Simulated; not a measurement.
# TeWSe (2H monolayer (Janus)): band gap by G0W0 on HSE06

Wanted: the fundamental gap of TeWSe (2H monolayer (Janus)) with a many-body correction, and what it costs.

Main program and level: unnamed code; HSE06, then G0W0 on it, plane waves, PAW.

## (1) The starting structure

The cell holds 3 atoms: 1 W, 1 Se and 1 Te. Its edges and angles: a = 3.381 Å, b = 3.381 Å, c = 30.200 Å, α = 90.0°, β = 90.0°, γ = 120.0°. Vacuum lies along c.

As a file:

```cif
data_structure
_symmetry_space_group_name_H-M 'P 1'
_symmetry_Int_Tables_number 1
_cell_length_a 3.3814
_cell_length_b 3.3814
_cell_length_c 30.2000
_cell_angle_alpha 90.000
_cell_angle_beta 90.000
_cell_angle_gamma 120.000
_cell_volume 299.05
loop_
_atom_site_label
_atom_site_type_symbol
_atom_site_fract_x
_atom_site_fract_y
_atom_site_fract_z
_atom_site_occupancy
W1 W 0.33333 0.66667 0.50414 1
Se2 Se 0.66667 0.33333 0.55772 1
Te3 Te 0.66667 0.33333 0.44228 1
```

The structure was relaxed with PBEsol. The runs that relaxed it are not among those shown. Spin-orbit coupling is left out unless a step names it. The Coulomb interaction is cut off across the vacuum.

## (2) The starting point: HSE06

The screened hybrid is the usual rung above semilocal functionals: a quarter of exact exchange, cut off beyond a few ångström.

This step: DFT, HSE06, plane waves, PAW; PAW set soft_1.

File input.yaml:

```yaml
crystal:
  lattice:
    - [3.3814410947, 0.0, 0.0]
    - [-1.6907205473, 2.9284138894, 0.0]
    - [0.0, 0.0, 30.2]
  atoms:
    - { symbol: W, position: [0.3333333333, 0.6666666667, 0.5041438532] }
    - { symbol: Se, position: [0.6666666667, 0.3333333333, 0.5577226774] }
    - { symbol: Te, position: [0.6666666667, 0.3333333333, 0.4422773226] }
  periodic: [true, true, false]
kpoints:
  mp_grid: { grid: [6, 6, 1] }
  band_path:
    path:
      - [0.0, 0.0, 0.0]
      - [0.5, 0.0, 0.0]
      - [0.3333333333, 0.3333333333, 0.0]
      - [0.2, 0.2, 0.0]
    npoints: 1
hamiltonian:
  xc: hse06
  pseudopotentials: { kind: paw, paw: { folder: soft_1 } }
scf:
  occupations: { method: fixed }
  n_extra_bands: 5
  convergence: { dr2_threshold: 1.0e-10 }
output:
  eigenvalues: true
  write_density: true
  write_potential: true
  elf: true
  volumetric_format: npy
```

Command:

```console
$ dft run input.yaml --threads 4 --pin off --max-ram 17510MiB --backend cpu --events-out ev --progress --plain --runs-dir out
```

Numbers of over 12 decimals in the logs are rounded to 6 here.

What it wrote:

```text
scf.n_extra_bands = 5 over 23 filled bands (N_el = 46.0): the run solves 28 bands
Engine: dft, aarch64-unknown-linux-gnu
Pseudopotentials: kind: paw
Pseudopotential: W, paw, valence charge 14, recommended cutoff 420 eV (normal), soft_1/W.paw
Pseudopotential: Se, paw, valence charge 16, recommended cutoff 420 eV (normal), soft_1/Se.paw
Pseudopotential: Te, paw, valence charge 16, recommended cutoff 420 eV (normal), soft_1/Te.paw
Functional definition: HSE06
  parameter a = 0.25
  parameter omega = 0.11/bohr
  exchange = pbe_x - a*pbe_x_sr(omega) + a*exact_x_sr(omega)
  correlation = pbe_c
davidson cushion auto → on  (no smearing: the cushion is to keep the highest requested band from converging to the state above it; pin scf.eigensolver.cushion to override)
Crystal: 3 atoms, lattice volume = 299.048 Å³
Basis set: ecut = 420 eV, 5885 PW (Γ)
Bands: 28, of which v1, the nominal top of the filled ones, is band 23 counted from 1 (22 counted from 0)
Symmetry: 6 space group operations
Space group: P3m1 (ITA 156), of the structure as read, at distance tolerance 6.7e-5 Å
k-points: 7 of 36 (time reversal used)
Non-local potential: W, projectors of the file, l = 0: 3, l = 1: 2, l = 2: 2, l = 3: 1
Non-local potential: Se, projectors of the file, l = 0: 2, l = 1: 2, l = 2: 3, l = 3: 1
Non-local potential: Te, projectors of the file, l = 0: 2, l = 1: 2, l = 2: 2, l = 3: 1
PAW form: soft (Blöchl's): semilocal exchange-correlation on the pseudo side does not see the compensation charge
PAW frozen core: W, regenerated for the run's functional, and the local potential with it (the file was generated under x = pbe(κ = 0.804, μ = 0.219515), c = pbe(β = 0.066725))
PAW frozen core: Se, regenerated for the run's functional, and the local potential with it (the file was generated under x = pbe(κ = 0.804, μ = 0.219515), c = pbe(β = 0.066725))
PAW frozen core: Te, regenerated for the run's functional, and the local potential with it (the file was generated under x = pbe(κ = 0.804, μ = 0.219515), c = pbe(β = 0.066725))
PAW one-centre angular grid: W, 590 points (default); XC on 64 Gauss nodes
PAW one-centre angular grid: Se, 590 points (default); XC on 64 Gauss nodes
PAW one-centre angular grid: Te, 590 points (default); XC on 64 Gauss nodes
Initial density: superposition of atomic densities (neutral atoms: chi_scale 0, normalization atom)
Initial wavefunctions: pseudopotential atomic-orbital guess
Functional: x = pbe(κ = 0.804, μ = 0.219515), c = pbe(β = 0.066725), warm-up for x = pbe(κ = 0.804, μ = 0.219515) + 0.25 (exact − pbe) at short range (hse, ω = 0.207870 Å⁻¹), c = pbe(β = 0.066725); HSE06 as pw.x's `hse` composes it (authors' and Libxc's form: `xc: wpbeh`)
iter 1 solved again at ethr=4.30e-3 eV; its pass at ethr=1.00e-1 eV (dr2=1.98e0 eV) is discarded
SCF iter   1: F=—  HF=-22836.251862 eV  |F-HF|=—  |Δ(HF+E_count)|=         —  Δρ=1.51e-2  dr2=2.15e0  ethr=4.30e-3  ⟨swp⟩=4.7  Hψ=1073  notcnv=0
preconditioner: auto → none  [insulator: Δε(μ)=1.337 eV  Ē_g=8.477 eV  n_scr=18 (ndim 8)  ℏωp=9.1 eV  f_vac=0.748]
SCF iter   2: F=—  HF=-22837.973446 eV  |F-HF|=—  |Δ(HF+E_count)|=    1.72e0  Δρ=2.30e-2  dr2=2.50e1  ethr=4.30e-3  ⟨swp⟩=7.7  Hψ=649  notcnv=0  defer=4  recentre
SCF iter   3: F=—  HF=-22836.080679 eV  |F-HF|=—  |Δ(HF+E_count)|=    1.89e0  Δρ=1.15e-2  dr2=1.71e0  ethr=4.30e-3  ⟨swp⟩=4.9  Hψ=563  notcnv=0
SCF iter   4: F=—  HF=-22835.904416 eV  |F-HF|=—  |Δ(HF+E_count)|=   1.76e-1  Δρ=7.18e-3  dr2=1.91e-1  ethr=3.73e-3  ⟨swp⟩=2.6  Hψ=442  notcnv=0
SCF iter   5: F=—  HF=-22835.877537 eV  |F-HF|=—  |Δ(HF+E_count)|=   2.69e-2  Δρ=2.66e-3  dr2=2.10e-2  ethr=4.16e-4  ⟨swp⟩=4.0  Hψ=530  notcnv=0
SCF iter   6: F=—  HF=-22835.877328 eV  |F-HF|=—  |Δ(HF+E_count)|=   2.09e-4  Δρ=1.64e-3  dr2=1.47e-2  ethr=4.56e-5  ⟨swp⟩=4.0  Hψ=638  notcnv=0
SCF iter   7: F=—  HF=-22835.874357 eV  |F-HF|=—  |Δ(HF+E_count)|=   2.97e-3  Δρ=6.52e-4  dr2=2.55e-3  ethr=3.20e-5  ⟨swp⟩=3.0  Hψ=460  notcnv=0
iter 8 solved again at ethr=1.16e-7 eV; its pass at ethr=5.55e-6 eV (dr2=5.35e-5 eV) is discarded
SCF iter   8: F=-22835.873933 eV  HF=-22835.873964 eV  |F-HF|=3.04e-5  |Δ(HF+E_count)|=   3.94e-4  Δρ=1.26e-4  dr2=5.16e-5  ethr=1.16e-7  ⟨swp⟩=4.3  Hψ=1077  notcnv=0
SCF 1 stopped early in 8 iterations: F = -22835.873933 eV  dr2 = 5.16e-5
  greatest PAW one-centre occupation: 1.000 electrons in one spin orbital (limit 2), on the Se atom at site 1 (counted from 0), in its partial waves of l = 2
Initial density: handed on by an earlier stage of this run
Initial wavefunctions: those handed on with the density
Functional: x = pbe(κ = 0.804, μ = 0.219515) + 0.25 (exact − pbe) at short range (hse, ω = 0.207870 Å⁻¹), c = pbe(β = 0.066725); HSE06 as pw.x's `hse` composes it (authors' and Libxc's form: `xc: wpbeh`)
Exchange kernel: α = 0.2500, screened, ω = 0.2079 Å⁻¹, Wigner–Seitz truncation, v(0) = 1045.6313 eV·Å³, q-mesh 6×6×1, nearest image of the exchange supercell L = 20.29 Å, pair-density grid 18×18×128, without the augmentation charges, whose exchange is taken in its separable form by FFT convolution over the k-point mesh (sized by the pseudopotential files, 20×20×216 at the most), smooth part of the exact exchange by density-matrix convolution
Frozen-core exchange: fock
[...]
preconditioner: auto → none  [insulator: Δε(μ)=1.955 eV  Ē_g=9.495 eV  n_scr=18 (ndim 8)  ℏωp=9.1 eV  f_vac=0.754]
[...]
SCF 2 stopped early in 6 iterations: F = -22842.731208 eV  dr2 = 6.50e-6
hybrid outer 1: dexx = +8.952e-3 eV, tail = 8.39e-5 eV
Exchange kernel: α = 0.2500, screened, ω = 0.2079 Å⁻¹, Wigner–Seitz truncation, v(0) = 1045.6313 eV·Å³, q-mesh 6×6×1, nearest image of the exchange supercell L = 20.29 Å, pair-density grid 18×18×128, without the augmentation charges, whose exchange is taken in its separable form by FFT convolution over the k-point mesh (sized by the pseudopotential files, 20×20×216 at the most), smooth part of the exact exchange by density-matrix convolution
Frozen-core exchange: fock
SCF iter   1: F=—  HF=-22842.731390 eV  |F-HF|=—  |Δ(HF+E_count)|=         —  Δρ=2.73e-5  dr2=2.42e-6  ethr=9.12e-7  ⟨swp⟩=3.6  Hψ=452  notcnv=0
preconditioner: auto → none  [insulator: Δε(μ)=1.964 eV  Ē_g=9.456 eV  n_scr=18 (ndim 8)  ℏωp=9.1 eV  f_vac=0.754]
SCF iter   2: F=—  HF=-22842.731391 eV  |F-HF|=—  |Δ(HF+E_count)|=   8.79e-7  Δρ=1.37e-5  dr2=5.23e-7  ethr=3.64e-9  ⟨swp⟩=5.0  Hψ=699  notcnv=0
SCF iter   3: F=—  HF=-22842.731391 eV  |F-HF|=—  |Δ(HF+E_count)|=   3.83e-7  Δρ=5.61e-6  dr2=1.02e-7  ethr=9.94e-10  ⟨swp⟩=4.9  Hψ=566  notcnv=0  defer=1
iter 4 solved again at ethr=9.62e-12 eV; its pass at ethr=1.96e-10 eV (dr2=4.42e-9 eV) is discarded
SCF iter   4: F=—  HF=-22842.731391 eV  |F-HF|=—  |Δ(HF+E_count)|=   1.98e-8  Δρ=1.20e-6  dr2=6.13e-9  ethr=9.62e-12  ⟨swp⟩=3.9  Hψ=980  notcnv=0  defer=1
SCF iter   5: F=—  HF=-22842.731391 eV  |F-HF|=—  |Δ(HF+E_count)|=   1.30e-8  Δρ=5.64e-7  dr2=6.49e-9  ethr=9.54e-12  ⟨swp⟩=6.1  Hψ=620  notcnv=0  defer=2
SCF iter   6: F=—  HF=-22842.731391 eV  |F-HF|=—  |Δ(HF+E_count)|=   1.21e-9  Δρ=1.73e-7  dr2=4.55e-10  ethr=9.54e-12  ⟨swp⟩=4.0  Hψ=517  notcnv=0  defer=1
SCF iter   7: F=—  HF=-22842.731391 eV  |F-HF|=—  |Δ(HF+E_count)|=  2.91e-11  Δρ=7.04e-8  dr2=1.53e-10  ethr=1.33e-12 (applied; sched 1.00e-12)  ⟨swp⟩=3.4  Hψ=484  notcnv=0
SCF iter   8: F=—  HF=-22842.731391 eV  |F-HF|=—  |Δ(HF+E_count)|=  3.17e-10  Δρ=1.14e-7  dr2=1.32e-10  ethr=1.46e-12 (applied; sched 1.00e-12)  ⟨swp⟩=7.0  Hψ=521  notcnv=0
SCF iter   9: F=-22842.731391 eV  HF=-22842.731391 eV  |F-HF|=9.46e-11  |Δ(HF+E_count)|=  1.46e-11  Δρ=3.15e-8  dr2=1.53e-11  ethr=1.16e-12 (applied; sched 1.00e-12)  ⟨swp⟩=2.4  Hψ=437  notcnv=0
SCF 3 converged in 9 iterations: F = -22842.731391 eV  dr2 = 1.53e-11
hybrid outer 2: dexx = +7.813e-7 eV, tail = 2.87e-8 eV, Δε = 4.12e-3 eV (about 1.31e-4 eV left of the loop's levels)
NSCF: frozen V_eff on 4 k-points
WARN: The output density's exchange-correlation potential varies sharply where the density is thin. Do not read a vacuum level from v_tot or v_xc, or from such a field of the output density. On a cell that repeats whose density bears no net charge and no dipole along the vacuum's axis use v_es (v_loc + v_h of the components); under efield.dipole_correction with no amplitude use v_es + v_field, which holds any externa [...]
hybrid SCF converged: 2 outer / 15 inner (+8 warm-up), last move |dexx| = 7.81e-7 eV, tail = 2.87e-8 eV
Stability not checked: this state was not tested for a lower state beside it, because the functional holds exact exchange (a hybrid, or Hartree-Fock), whose exchange loop this test does not read (fock_operator; see scf.lower_state_search)
Free energy (F): -22842.731391 eV
Frozen-core exchange: fock
Harris-Foulkes:  -22842.731391 eV  (|F-HF|=9.46e-11)
Internal energy: -22842.731391 eV  (E = F + TS)
E sigma→0 (E₀):  -22842.731391 eV
Fermi energy:    -5.264229 eV
--- Per-component energies (eV) ---
  E_band       = -1645.394827
  E_kinetic    = 704.469545
  E_local      = -116413.037860  (includes V_loc(G=0)·N_el)
  E_nonlocal   = -313.931850
  E_hartree    = 57829.371818
  E_xc         = -380.603319
  E_vxc        = -338.734853  (∫ρ·V_xc dr)
  E_exx        = -154.249324  (= α·E_x^exact, valence–valence)
  E_paw        = -15324.849795  (= ΣΔE_a)
  E_vpaw       = -634.405075  (= ΣTr[D̂ρ^β])
  E_aug_tail   = -0.000125  (compensation charges beyond the density's cutoff)
  E_ewald      = 51214.274528
  E_core_change = -4.175009  (= ΣΔE_core)
  E_smearing   = -0.000000  (= −TS)
  E_closure    = 0.000000  (closes the sum)
  Σ components = -22842.731391   (vs F -22842.731391, Δ=-7.28e-12)
--- Band table (eV; the first three rows and the last of 7) ---
  k-point 0: bands = [... 19 lower, -7.8190, -6.1988, -6.1988, -5.5903, -1.6493, -1.6493, -0.9099, -0.7819, ... 1 higher]
  k-point 1: bands = [... 19 lower, -7.6337, -6.7442, -6.5882, -5.7829, -2.5423, -2.0186, -1.8144, -0.7760, ... 1 higher]
  k-point 2: bands = [... 19 lower, -8.0848, -7.4613, -6.5415, -6.2254, -2.9127, -2.4485, -1.3601, -0.2672, ... 1 higher]
  k-point 6: bands = [... 19 lower, -9.1923, -9.0314, -7.6902, -5.2642, -3.2999, -2.2555, -1.2037, 0.2886, ... 1 higher]
  the weakly bound empty levels are not read free of the cell's end (exact_exchange)
```

Wall time 80 s (4 threads of Arm Neoverse V1, shared host); peak memory 4.4 GiB; 5 min of CPU time.

Numbers from this step:

```
gap                             : 1.959 eV
valence top at                  : K
conduction bottom at            : k = (0.200, 0.200, 0.000)
least direct gap                : 1.964 eV
cell height                     : 30.20 Å
thickness between outer atoms   : 3.486 Å
ionisation potential (top face) : 5.647 eV
electron affinity (top face)    : 3.688 eV
exact-exchange fraction         : 0.25
```

The gap is indirect, with the least direct gap 0.005 eV higher.

ELF in the ca plane at fractional y = 0.333, with atoms of Se and Te within 0.2 Å of it. It is the smooth field of the valence electrons, not physical close to the nuclei.

Values, 5 rows by 16 columns, each cell a mean:
```
0.00 0.00 0.00 0.00 0.13 0.65 0.60 0.33 0.42 0.40 0.67 0.80 0.52 0.06 0.00 0.00
0.00 0.00 0.00 0.01 0.25 0.80 0.44 0.09 0.35 0.42 0.31 0.79 0.72 0.14 0.00 0.00
0.00 0.00 0.00 0.00 0.13 0.66 0.60 0.32 0.42 0.40 0.66 0.81 0.53 0.07 0.00 0.00
0.00 0.00 0.00 0.00 0.01 0.14 0.37 0.44 0.26 0.24 0.42 0.31 0.08 0.00 0.00 0.00
0.00 0.00 0.00 0.00 0.01 0.12 0.35 0.43 0.25 0.23 0.40 0.28 0.07 0.00 0.00 0.00
```
Columns run along c (16.0 Å, from fractional 0.21 to 0.74 of the cell), rows up along a (3.4 Å). Atoms in or near the plane, at fractional coordinates: Se at (0.56, 0.67), Te at (0.44, 0.67).

Electrostatic potential energy in the ca plane at fractional y = 0.333, with atoms of Se and Te within 0.2 Å of it. With pseudopotentials it is smooth inside the atoms' cores, unlike the true potential.

Ten even steps from '0' (-29 eV) to '9' (0 eV), each cell a mean:
```
99999999999999998620026777763236899999999999
99999999999999997203303788733643799999999999
99999999999999997129911788617982699999999999
99999999999999997117702788625862799999999999
99999999999999998400005777742225899999999999
99999999999999998753357666676568999999999999
99999999999999999887787533578889999999999999
99999999999999999988887532578999999999999999
99999999999999999876677655677788999999999999
```
Columns run along c (16.0 Å, from fractional 0.21 to 0.74 of the cell; values clipped at the 3rd and 97th percentile), rows up along a (3.4 Å). Atoms in or near the plane, at fractional coordinates: Se at (0.56, 0.67), Te at (0.44, 0.67).

(Continued in part 2 of 2.)

[Paths, hosts, dates, memory and timing lines, banners, echoed tables and standing remarks are left out of the program output.]

[Logs are printed without paths, hosts, clocks, repeated set-up lines and the standing remarks that a program may print on its own settings, such as how far it seeks lower states.]

[Runs of the session that timed out or met a known fault of the program may be left out.]

[Cells called generated may have been cut or substituted from an entry of the Crystallography Open Database or the Materials Project.]

[Hosts, paths, dates, database ids (printed as entryN), source tags and the programs' standing remarks are cut or masked in the printed files.]
